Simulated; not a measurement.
# Changing one interface of TaC/MoSe2/TaC

The clean TaC/MoSe2/TaC junction against two with a changed interface. Both electrodes are TaC rock salt(111); the barrier is MoSe2 3R layers (two layers in the relaxed core). In the first transport cell, after relaxation, the nearest pair of electrode and barrier is Ta–Se at 2.59 Å, along the normal, at the lower face and Ta–Se at 2.60 Å, along the normal, at the upper one. Added layers are forced onto the same net, whatever their own spacing. All share a net of side 3.3 Å, which strains the lower electrode by +4.2 % and the barrier by +0.0 %, against typed lattice constants near PBE's. The first steps treat the bulk electrodes alone.

Calculated with an electronic-structure code; PBE+D3(BJ) DFT, plane waves, PAW files, in the first sound run; inputs show where later runs differ.

## 1. Set-up

Symmetry: R-3m, No. 166, trigonal system. The conventional cell has a = 3.300 Å, b = 3.300 Å, c = 7.533 Å, α = 90.00°, β = 90.00°, γ = 120.00°. Nearest to Ta lie 6 C at 2.28 Å. Nearest to C lie 6 Ta at 2.28 Å. Farther neighbours are not listed.

## 2. Layer spacing of the electrode

The electrode is held to the junction's net and relaxed along the normal; its spacing is used for the ideal lead layers.

input.yaml

```yaml
crystal:
  lattice:
    - [3.3, 0.0, 0.0]
    - [-1.65, 2.8578838325, 0.0]
    - [0.0, 0.0, 7.5329776446]
  atoms:
    - { symbol: Ta, position: [0.0, 0.0, 0.0] }
    - { symbol: C, position: [0.3333333333, 0.6666666667, 0.1666666667] }
    - { symbol: Ta, position: [0.6666666667, 0.3333333333, 0.3333333333] }
    - { symbol: C, position: [0.0, 0.0, 0.5] }
    - { symbol: Ta, position: [0.3333333333, 0.6666666667, 0.6666666667] }
    - { symbol: C, position: [0.6666666667, 0.3333333333, 0.8333333333] }
kpoints:
  mp_grid: { grid: [12, 12, 4] }
scf:
  occupations: { method: fermi_dirac, width: 0.1 }
  max_iter: 150
hamiltonian:
  xc: pbe
  dispersion: d3bj
relax:
  f_tol: 0.01
  max_steps: 40
  cell: { fix: [a, b, angles] }
```

Run with:

```
dft run input.yaml --threads 4 --pin off --max-ram 10240MiB --backend cpu --events-out ev --progress --plain --runs-dir out
```

Numbers of over 12 decimals in the logs are rounded to 6 here.

What it wrote:

```text
Engine: dft, aarch64-unknown-linux-gnu
Pseudopotentials: kind: paw
Pseudopotential: Ta, paw, valence charge 13, recommended cutoff 420 eV (normal), Ta.paw
Pseudopotential: C, paw, valence charge 4, recommended cutoff 420 eV (normal), C.paw
Functional definition: PBE
  parameter kappa = 0.804
  parameter beta = 0.066725
  exchange = pbe_x(kappa = kappa, mu = beta*pi^2/3)
  correlation = pbe_c(beta = beta)
Crystal: 6 atoms, lattice volume = 71.044 Å³
Basis set: ecut = 420 eV, 1417 PW (Γ), exchange–correlation on 48×48×108 points (8 copies of the dense FFT grid, shifted against one another)
Bands: 32, of which v1, the nominal top of the filled ones, is band 26 counted from 1 (25 counted from 0)
Symmetry: 36 space group operations
Space group: R-3m (ITA 166), of the structure as read, at distance tolerance 4.1e-5 Å
k-points: 69 of 576
Non-local potential: Ta, projectors of the file, l = 0: 3, l = 1: 2, l = 2: 2, l = 3: 1
Non-local potential: C, projectors of the file, l = 0: 2, l = 1: 2, l = 2: 1
PAW form: soft (Blöchl's): semilocal exchange-correlation on the pseudo side does not see the compensation charge
PAW one-centre angular grid: Ta, 590 points (default); XC on 64 Gauss nodes
PAW one-centre angular grid: C, 110 points (default); XC on 64 Gauss nodes
Initial density: superposition of atomic densities (neutral atoms: chi_scale 0, normalization atom), corrected by the library's trained network
Initial wavefunctions: pseudopotential atomic-orbital guess
Functional: x = pbe(κ = 0.804, μ = 0.219515), c = pbe(β = 0.066725)
SCF iter   1: F=—  HF=-30555.326603 eV  |F-HF|=—  |Δ(HF+E_count)|=         —  Δρ=2.99e-3  dr2=7.42e-3  ethr=1.77e-3  ⟨swp⟩=5.0  Hψ=8955  notcnv=0
preconditioner: auto → Kerker (q_TF=auto, 2.582 Å⁻¹)  [metal: Δε(μ)=0.043 eV  Ē_g=7.894 eV  σ=0.100 eV  W_gap=0.11  n_scr=24 (ndim 8)  ℏωp=22.9 eV  f_vac=0.000  D(μ)=2.06/eV (n_scr^D=10)]
SCF iter   2: F=—  HF=-30555.325041 eV  |F-HF|=—  |Δ(HF+E_count)|=   1.56e-3  Δρ=1.19e-3  dr2=6.71e-4  ethr=1.45e-5  ⟨swp⟩=2.3  Hψ=3802  notcnv=0
SCF iter   3: F=—  HF=-30555.325189 eV  |F-HF|=—  |Δ(HF+E_count)|=   1.48e-4  Δρ=4.95e-4  dr2=8.75e-5  ethr=1.32e-6  ⟨swp⟩=2.0  Hψ=2890  notcnv=0
SCF iter   4: F=—  HF=-30555.325244 eV  |F-HF|=—  |Δ(HF+E_count)|=   5.52e-5  Δρ=6.00e-5  dr2=2.47e-6  ethr=1.72e-7  ⟨swp⟩=2.5  Hψ=3203  notcnv=0
SCF iter   5: F=—  HF=-30555.325244 eV  |F-HF|=—  |Δ(HF+E_count)|=   3.17e-7  Δρ=1.75e-5  dr2=1.58e-7  ethr=4.85e-9  ⟨swp⟩=2.0  Hψ=3103  notcnv=0
SCF iter   6: F=-30555.325244 eV  HF=-30555.325244 eV  |F-HF|=2.64e-9  |Δ(HF+E_count)|=   8.91e-9  Δρ=3.17e-6  dr2=5.72e-9  ethr=1.96e-10  ⟨swp⟩=4.0  Hψ=6988  notcnv=0
SCF 1 converged in 6 iterations: F = -30555.325244 eV  dr2 = 5.72e-9
  greatest PAW one-centre occupation: 0.999 electrons in one spin orbital (limit 2), on the Ta atom at site 4 (counted from 0), in its partial waves of l = 0
relax step   1: F+E_penalty+E_count = -30555.32524433 eV  Δ(F+E_penalty+E_count) = +0.000e0 eV  max|allowed force component| = 1.182e-26 eV/Å  Δτ_max = 0.0000 Å  P = -21.625 GPa  Ω = 71.044 Å³  fix = [a, b, alpha, beta, gamma]  reactions: a -29.156, b -29.156 GPa  (6 SCF iters, dr2 threshold 1.00e-7 eV, accepted)
Crystal: 6 atoms, lattice volume = 68.689 Å³
Basis set: ecut = 420 eV, 1357 PW (Γ), exchange–correlation on 48×48×108 points (8 copies of the dense FFT grid, shifted against one another)
Initial density: handed on by an earlier stage of this run
Initial wavefunctions: those handed on with the density
iter 1 solved again at ethr=4.56e-5 eV; its pass at ethr=3.10e-3 eV (dr2=2.33e-2 eV) is discarded
SCF iter   1: F=—  HF=-30555.310834 eV  |F-HF|=—  |Δ(HF+E_count)|=         —  Δρ=5.61e-3  dr2=2.39e-2  ethr=4.56e-5  ⟨swp⟩=1.6  Hψ=12636  notcnv=0
preconditioner: auto → Kerker (q_TF=auto, 2.596 Å⁻¹)  [metal: Δε(μ)=0.015 eV  Ē_g=8.053 eV  σ=0.100 eV  W_gap=0.04  n_scr=24 (ndim 8)  ℏωp=23.3 eV  f_vac=0.000  D(μ)=1.90/eV (n_scr^D=10)]
SCF iter   2: F=—  HF=-30555.305556 eV  |F-HF|=—  |Δ(HF+E_count)|=   5.28e-3  Δρ=1.85e-3  dr2=1.97e-3  ethr=4.56e-5  ⟨swp⟩=2.0  Hψ=3075  notcnv=0
SCF iter   3: F=—  HF=-30555.305168 eV  |F-HF|=—  |Δ(HF+E_count)|=   3.88e-4  Δρ=7.01e-4  dr2=2.64e-4  ethr=3.86e-6  ⟨swp⟩=2.0  Hψ=3049  notcnv=0
SCF iter   4: F=—  HF=-30555.305109 eV  |F-HF|=—  |Δ(HF+E_count)|=   5.91e-5  Δρ=9.37e-5  dr2=4.16e-6  ethr=5.17e-7  ⟨swp⟩=3.0  Hψ=4188  notcnv=0
SCF iter   5: F=-30555.305110 eV  HF=-30555.305110 eV  |F-HF|=2.15e-8  |Δ(HF+E_count)|=   5.25e-7  Δρ=1.35e-5  dr2=7.40e-8  ethr=1.18e-9  ⟨swp⟩=4.3  Hψ=7071  notcnv=0
SCF 2 converged in 5 iterations: F = -30555.305110 eV  dr2 = 7.40e-8
relax step   2: F+E_penalty+E_count = -30555.30510962 eV  Δ(F+E_penalty+E_count) = +2.013e-2 eV  max|allowed force component| = 4.725e-27 eV/Å  Δτ_max = 0.0000 Å  P = -12.496 GPa  Ω = 68.689 Å³  energy of the carried Pulay correction = +4.060e-3 eV  fix = [a, b, alpha, beta, gamma]  (5 SCF iters, dr2 threshold 6.00e-7 eV, rejected (line search))
Crystal: 6 atoms, lattice volume = 70.124 Å³
iter 1 solved again at ethr=1.67e-5 eV; its pass at ethr=3.10e-3 eV (dr2=8.52e-3 eV) is discarded
SCF iter   1: F=—  HF=-30555.348860 eV  |F-HF|=—  |Δ(HF+E_count)|=         —  Δρ=3.50e-3  dr2=9.66e-3  ethr=1.67e-5  ⟨swp⟩=2.3  Hψ=13082  notcnv=0
preconditioner: auto → Kerker (q_TF=auto, 2.587 Å⁻¹)  [metal: Δε(μ)=0.014 eV  Ē_g=7.932 eV  σ=0.100 eV  W_gap=0.04  n_scr=24 (ndim 8)  ℏωp=23.0 eV  f_vac=0.000  D(μ)=2.04/eV (n_scr^D=10)]
SCF iter   2: F=—  HF=-30555.346740 eV  |F-HF|=—  |Δ(HF+E_count)|=   2.12e-3  Δρ=1.14e-3  dr2=7.71e-4  ethr=1.67e-5  ⟨swp⟩=2.0  Hψ=3079  notcnv=0
SCF iter   3: F=—  HF=-30555.346592 eV  |F-HF|=—  |Δ(HF+E_count)|=   1.48e-4  Δρ=4.40e-4  dr2=1.07e-4  ethr=1.51e-6  ⟨swp⟩=2.0  Hψ=3045  notcnv=0
SCF iter   4: F=—  HF=-30555.346572 eV  |F-HF|=—  |Δ(HF+E_count)|=   1.98e-5  Δρ=5.91e-5  dr2=1.71e-6  ethr=2.10e-7  ⟨swp⟩=3.0  Hψ=4222  notcnv=0
SCF iter   5: F=—  HF=-30555.346579 eV  |F-HF|=—  |Δ(HF+E_count)|=   6.71e-6  Δρ=8.50e-6  dr2=3.12e-8  ethr=3.35e-9  ⟨swp⟩=1.3  Hψ=2470  notcnv=0
SCF iter   6: F=—  HF=-30555.346579 eV  |F-HF|=—  |Δ(HF+E_count)|=   9.82e-9  Δρ=2.02e-6  dr2=1.34e-9  ethr=6.13e-11  ⟨swp⟩=2.6  Hψ=3637  notcnv=0
SCF iter   7: F=—  HF=-30555.346579 eV  |F-HF|=—  |Δ(HF+E_count)|=  9.39e-10  Δρ=3.08e-7  dr2=6.15e-11  ethr=1.00e-12  ⟨swp⟩=5.0  Hψ=8222  notcnv=0
SCF iter   8: F=-30555.346579 eV  HF=-30555.346579 eV  |F-HF|=1.09e-11  |Δ(HF+E_count)|=  1.82e-11  Δρ=4.30e-8  dr2=1.10e-12  ethr=1.00e-12  ⟨swp⟩=4.0  Hψ=6989  notcnv=0
SCF 3 converged in 8 iterations: F = -30555.346579 eV  dr2 = 1.10e-12
relax step   3: F+E_penalty+E_count = -30555.34657912 eV  Δ(F+E_penalty+E_count) = -2.133e-2 eV  max|allowed force component| = 2.112e-27 eV/Å  Δτ_max = 0.0000 Å  P = -18.253 GPa  Ω = 70.124 Å³  energy of the carried Pulay correction = +1.571e-3 eV  fix = [a, b, alpha, beta, gamma]  reactions: a -27.245, b -27.245 GPa  (8 SCF iters, accepted)
[...]
relax step   4: F+E_penalty+E_count = -30555.34667982 eV  Δ(F+E_penalty+E_count) = -1.007e-4 eV  max|allowed force component| = 6.013e-27 eV/Å  Δτ_max = 0.0000 Å  P = -18.103 GPa  Ω = 70.084 Å³  energy of the carried Pulay correction = +1.639e-3 eV  fix = [a, b, alpha, beta, gamma]  reactions: a -27.158, b -27.158 GPa  (3 SCF iters, dr2 threshold 1.84e-7 eV, accepted)
Basis set: ecut = 420 eV, 1417 PW (Γ), exchange–correlation on 48×48×100 points (8 copies of the dense FFT grid, shifted against one another)
Initial wavefunctions: pseudopotential atomic-orbital guess (no wavefunctions were taken with the density)
iter 1 solved again at ethr=3.22e-8 eV; its pass at ethr=3.10e-3 eV (dr2=1.64e-5 eV) is discarded
SCF iter   1: F=—  HF=-30555.345206 eV  |F-HF|=—  |Δ(HF+E_count)|=         —  Δρ=6.26e-5  dr2=4.77e-7  ethr=3.22e-8  ⟨swp⟩=3.3  Hψ=15285  notcnv=0
preconditioner: auto → Kerker (q_TF=auto, 2.588 Å⁻¹)  [metal: Δε(μ)=0.043 eV  Ē_g=7.948 eV  σ=0.100 eV  W_gap=0.11  n_scr=24 (ndim 8)  ℏωp=23.0 eV  f_vac=0.000  D(μ)=2.03/eV (n_scr^D=10)]
SCF iter   2: F=—  HF=-30555.345210 eV  |F-HF|=—  |Δ(HF+E_count)|=   4.09e-6  Δρ=3.35e-5  dr2=1.19e-7  ethr=9.36e-10  ⟨swp⟩=2.0  Hψ=3101  notcnv=0
SCF iter   3: F=—  HF=-30555.345210 eV  |F-HF|=—  |Δ(HF+E_count)|=   2.92e-7  Δρ=5.15e-6  dr2=6.33e-9  ethr=2.34e-10  ⟨swp⟩=2.0  Hψ=3098  notcnv=0
SCF iter   4: F=—  HF=-30555.345210 eV  |F-HF|=—  |Δ(HF+E_count)|=   4.41e-9  Δρ=9.43e-7  dr2=4.22e-10  ethr=1.24e-11  ⟨swp⟩=2.1  Hψ=3317  notcnv=0
SCF iter   5: F=-30555.345210 eV  HF=-30555.345210 eV  |F-HF|=1.09e-11  |Δ(HF+E_count)|=  3.27e-11  Δρ=1.14e-7  dr2=3.44e-12  ethr=1.00e-12  ⟨swp⟩=5.0  Hψ=7867  notcnv=0
SCF 5 converged in 5 iterations: F = -30555.345210 eV  dr2 = 3.44e-12
relax step   5: F+E_penalty+E_count = -30555.34520998 eV  Δ(F+E_penalty+E_count) = +1.470e-3 eV  max|allowed force component| = 2.635e-26 eV/Å  Δτ_max = 0.0000 Å  P = -18.129 GPa  Ω = 70.084 Å³  fix = [a, b, alpha, beta, gamma]  reactions: a -27.171, b -27.171 GPa  stress off target by 4.57e-2 GPa on what of the cell is left free  SCF on the basis re-selected at this cell (its energy is not comparable with the rows above)  (5 SCF iters)
basis re-selected at this cell: Δ(F+E_penalty+E_count) = +1.470e-3 eV, ΔP = -0.026 GPa vs the last step (what re-selecting the basis moved, of the pressure what is left beyond the Pulay correction that the steps carried, after the strain that the cell walked since its last selection, with what the two solves' SCF thresholds leave and, on support functions, any second-order correction that the steps lacked; it is no measure of the basis error at this ecutwfc). The dense FFT grid was sized anew with the basis: this SCF ran on 24×24×50 points, the steps before it on 24×24×54, so part of this shift can come from that change (see relax.cell in the input reference). [rest of the remark cut]
SCF converged after 5 iterations
Free energy (F): -30555.345210 eV
Harris-Foulkes:  -30555.345210 eV  (|F-HF|=1.09e-11)
Internal energy: -30555.278686 eV  (E = F + TS)
E sigma→0 (E₀):  -30555.311948 eV
Entropy (-TS):   -0.066524 eV (-11.087 meV/atom)
Fermi energy:    18.830940 eV
--- Per-component energies (eV) ---
  E_band       = -249.280058
  E_kinetic    = 1359.283032
  E_local      = -1759.276243  (includes V_loc(G=0)·N_el)
  E_nonlocal   = 120.660935
  E_hartree    = 590.171644
  E_xc         = -800.635183
  E_vxc        = -792.397131  (∫ρ·V_xc dr)
  E_paw        = -25486.178336  (= ΣΔE_a)
  E_vpaw       = -357.894534  (= ΣTr[D̂ρ^β])
  E_aug_tail   = 0.000581  (compensation charges beyond the density's cutoff)
  E_ewald      = -4576.700144
  E_disp       = -2.604972  (pairwise vdW)
  E_smearing   = -0.066524  (= −TS)
  E_closure    = 0.000000  (closes the sum)
  Σ components = -30555.345210   (vs F -30555.345210, Δ=0.00e0)
--- Forces (eV/Å), atoms counted from 1 ---
  atom   1  Ta     0.00000000     0.00000000     0.00000000
  atom   2  C     -0.00000000     0.00000000     0.00000000
  atom   3  Ta    -0.00000000    -0.00000000    -0.00000000
  atom   4  C     -0.00000000     0.00000000     0.00000000
  atom   5  Ta     0.00000000     0.00000000     0.00000000
  atom   6  C      0.00000000     0.00000000     0.00000000
  max |Σ_I F_I| component: 2.33e-26 eV/Å
--- Stress (GPa, compression-positive) ---
      -27.170844      -0.000000      -0.000000
        0.000000     -27.170844      -0.000000
        0.000000      -0.000000      -0.045701
  P = ⅓ Tr σ = -18.1291 GPa (-181.291 kbar)
--- Relaxed structure (4 steps of the walk, 3 accepted, 1 SCFs on fresh bases) ---
  F+E_penalty+E_count = -30555.34520998 eV   max|allowed force component| = 2.635e-26 eV/Å   (the final SCF, on the basis selected at the relaxed cell)
  cell:  # Å, volume = 70.0841 Å³
    - [3.300000, 0, 0]
    - [-1.650000, 2.857884, 0]
    - [0, 0, 7.431240]
  atoms:
    - { symbol: Ta, position: [0, 0, 0] }
    - { symbol: C, position: [0.333333, 0.666667, 0.166667] }
    - { symbol: Ta, position: [0.666667, 0.333333, 0.333333] }
    - { symbol: C, position: [0, 0, 0.5] }
    - { symbol: Ta, position: [0.333333, 0.666667, 0.666667] }
    - { symbol: C, position: [0.666667, 0.333333, 0.833333] }
```

Wall time 9.3 s (4 threads of Arm Neoverse V1, shared host); peak memory 0.46 GiB; 35 s of CPU time.

Step by step:

| step | energy less that of the first step (eV) | largest force component (eV/Å) | pressure (GPa) | volume (Å³) |
| --- | --- | --- | --- | --- |
| 1 | 0.0000 | 0.0000 | -21.62 | 71.04 |
| 2 | 0.0201 | 0.0000 | -12.50 | 68.69 |
| 3 | -0.0213 | 0.0000 | -18.25 | 70.12 |
| 4 | -0.0214 | 0.0000 | -18.10 | 70.08 |
| 5* | -0.0200 | 0.0000 | -18.13 | 70.08 |

Relaxation steps marked * repeat the geometry before them on a plane-wave basis chosen anew for their cell, so energy and pressure can jump there. Relaxation step 2 was tried and not accepted.

Forces are held to the 36 operations that the run works with; a distortion that breaks them can't arise in this run.

| conventional cell, symmetrised | before | after | change |
| --- | --- | --- | --- |
| a (Å) | 3.300 | 3.300 | +0.0 % |
| b (Å) | 3.300 | 3.300 | +0.0 % |
| c (Å) | 7.533 | 7.431 | -1.4 % |
| volume (Å³/atom) | 11.84 | 11.68 | -1.4 % |

The relaxed structure:

```xyz
6
Lattice="3.3000 0.0000 0.0000 -1.6500 2.8579 0.0000 0.0000 0.0000 7.4312" Properties=species:S:1:pos:R:3 pbc="T T T"
Ta    0.0000    0.0000    0.0000
C     0.0000    1.9053    1.2385
Ta    1.6500    0.9526    2.4771
C     0.0000    0.0000    3.7156
Ta    0.0000    1.9053    4.9542
C     1.6500    0.9526    6.1927
```

This step gave:

| Property | Result |
| --- | --- |
| free energy | -30555.3452 eV |
| Fermi energy | 18.83 eV |
| pressure | -18.13 GPa |

(Part 1 of 7 ends here.)

[Logs are printed without paths, hosts, clocks, repeated set-up lines and the standing remarks that a program may print on its own settings, such as how far it seeks lower states.]

[Hosts, paths, dates, database ids (printed as entryN), source tags and the programs' standing remarks are cut or masked in the printed files.]
